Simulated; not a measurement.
# TiSe2 monolayer (1T): modes against biaxial strain in the plane of the sheet, part 3 of 3

Wanted: the shifts of the zone-centre modes of TiSe2 monolayer (1T) with strain.

DFT PBEsol, scalar-relativistic, plane waves, PAW; PAW set soft_1.

So far, highest optical mode at the zone centre (no LO-TO term) (cm⁻¹): step 4 (modes at rest) 308; step 6 (strain 5 %) 270.

**8. Zone-centre modes of the member: biaxial strain of -3 % in the plane of the sheet**

The zone-centre modes follow for biaxial strain of -3 % in the plane of the sheet.

The input, input.yaml:

```yaml
crystal:
  lattice:
    - [3.3620395105, 0.0, 0.0]
    - [-1.6810197552, 2.9116116247, 0.0]
    - [0.0, 0.0, 29.9272]
  atoms:
    - { symbol: Ti, position: [0.0, 0.0, 0.3341441899] }
    - { symbol: Se, position: [0.3333333333, 0.6666666667, 0.3875221244] }
    - { symbol: Se, position: [0.6666666667, 0.3333333333, 0.2807662554] }
  periodic: [true, true, false]
kpoints:
  mp_grid: { grid: [15, 15, 1] }
hamiltonian:
  xc: pbesol
  pseudopotentials: { kind: paw, paw: { folder: soft_1 }, xc_functional: pbe }
scf:
  occupations: { method: methfessel_paxton, width: 0.2 }
output:
  eigenvalues: true
phonons:
  method: dfpt
```

Command:

```console
$ dft run input.yaml --threads 4 --pin off --max-ram 16384MiB --backend cpu --events-out ev --progress --plain --runs-dir out
```

Numbers of over 12 decimals in the logs are rounded to 6 here.

The program printed:

```text
[...]
Crystal: 3 atoms, lattice volume = 292.956 Å³
Basis set: ecut = 420 eV, 5765 PW (Γ), exchange–correlation on 48×48×432 points (8 copies of the dense FFT grid, shifted against one another)
Bands: 27, of which v1, the nominal top of the filled ones, is band 22 counted from 1 (21 counted from 0)
Symmetry: 12 space group operations
[...]
k-point 2: bands = [... 18 lower, -7.0110, -6.4686, -6.0932, -5.2835, -4.6217, -3.7875, -3.5994, -2.1440, ... 1 higher]
  k-point 63: bands = [... 18 lower, -8.1963, -7.8833, -7.7073, -7.0374, -4.1667, -3.7459, -3.0679, -2.5200, ... 1 higher]
[...]
ASR residual: 3.668e-5 → 0.000e0 eV/Å²; symmetrization residual: 1.266e-5 eV/Å²
[...]
ASR residual per site (eV/Å²): 3.67e-5 7.97e-6 2.72e-5
  Γ frequencies (cm⁻¹): 0.00 0.00 0.00 136.11 136.11 184.03 184.03 199.42 326.65
[...]
[key lines of the parts left out:]
SCF converged after 11 iterations
Free energy (F): -13325.624454 eV
Fermi energy:    -5.193310 eV
```

Run time: 3.2 min. Hardware: 4 threads of Arm Neoverse N1, shared host; peak memory 1.9 GiB; 12 min of CPU time.

Numbers from this step:

- sum-rule residual before enforcement: 3.67e-5 eV/Å²
- highest optical mode at the zone centre (no LO-TO term): 326.6 cm⁻¹
- lowest optical zone-centre mode: 136.1 cm⁻¹

Patterns of degenerate modes are one choice out of their space. The modes at Γ (shares of kinetic energy by element, %):

```
mode  frequency (cm⁻¹)  symmetry  Ti %  Se %
   1               0.0  acoustic    23    77
   2               0.0  acoustic    23    77
   3               0.0  acoustic    23    77
   4             136.1        Eg     0   100
   5             136.1        Eg     0   100
   6             184.0        Eu    77    23
   7             184.0        Eu    77    23
   8             199.4       A1g     0   100
   9             326.6       A2u    77    23
```

The lowest optical mode is real, 136 cm⁻¹, and the highest lies at 326.6 cm⁻¹.

For the highest optical mode at the zone centre (no LO-TO term), step 4 gave 308 cm⁻¹; this run, with strain -3 %, gives 327 cm⁻¹ (+6 %).

**9. All members side by side**

The members are set side by side, also those not shown above.

Energies are extrapolated to zero smearing, and E0 is that at rest; the cell is clamped and the atoms are relaxed; all runs use 15×15×1 k points and Methfessel-Paxton smearing of 0.2 eV. State of the crystal along the series:

```
strain (%)  E - E0 (meV/atom)
        -3              16.12
        -2              7.042
        -1              1.715
         0                  0
         1              1.705
         2              6.557
         3              14.34
         4              24.95
         5              38.39
```

Optical modes are counted from below at rest and tracked from member to member by their patterns, and modes that stay within 0.3 cm⁻¹ of each other stand once; labels, where given, are those at rest; the cell is clamped and the atoms are relaxed; all runs use 15×15×1 k points and Methfessel-Paxton smearing of 0.2 eV. Optical modes along the series:

```
strain (%)  optical mode 1 Eg (cm⁻¹)  optical mode 2 Eu (cm⁻¹)  optical mode 3 A1g (cm⁻¹)  optical mode 4 A2u (cm⁻¹)
        -3                     136.1                       184                      199.4                      326.6
        -2                     136.4                     172.6                        198                      321.1
        -1                     136.7                     157.2                      196.6                        315
         0                     136.9                     141.6                      194.6                      308.4
         1                     137.1                     131.8                      191.9                      301.2
         2                     137.2                     129.2                      189.2                      293.8
         3                     137.2                     130.6                      187.1                      286.1
         4                       137                     131.4                      185.4                      278.1
         5                     136.6                     125.1                      183.7                      269.9
```

Value and slope at zero strain of a cubic (a lower polynomial where under five rows exist) through the rows within 2 % of rest. Slopes at rest:

```
              mode  frequency (cm⁻¹)  shift per percent of strain (cm⁻¹)
 optical mode 1 Eg             136.9                                 0.2
 optical mode 2 Eu               142                              -13.31
optical mode 3 A1g             194.5                               -2.41
optical mode 4 A2u             308.4                                -6.9
```

**10. What came out**

* members: 9
* highest optical mode at the zone centre (no LO-TO term), at rest: 308.4 cm⁻¹
* optical mode 1 Eg, shift per percent: 0.20 cm⁻¹
* optical mode 2 Eu, shift per percent: -13.31 cm⁻¹
* optical mode 3 A1g, shift per percent: -2.41 cm⁻¹
* optical mode 4 A2u, shift per percent: -6.90 cm⁻¹

**Reading.** Within 2 % of rest optical mode 2 Eu and optical mode 3 A1g bend away from a straight line, so a single slope holds only near rest. These are harmonic frequencies at zero temperature: anharmonic shifts, linewidths and thermal expansion are left out. With no gap, or one that is small against the smearing, the frequencies hang on the k mesh and the smearing, most of all near Kohn anomalies. A semilocal functional can close a gap that the real compound would have, so the metallic treatment may be an artefact of the level. The starting cell was built on a prototype and not taken from a measurement. The PAW files were made for PBE; the program adapts parts of them to the functional of the run, but their partial waves stay those of PBE, an approximation that was not tested in this session. Only the zone centre was solved, so an instability at another wavevector cannot show here.

[Logs are printed without paths, hosts, clocks, repeated set-up lines and the standing remarks that a program may print on its own settings, such as how far it seeks lower states.]

[Hosts, paths, dates, database ids (printed as entryN), source tags and the programs' standing remarks are cut or masked in the printed files.]
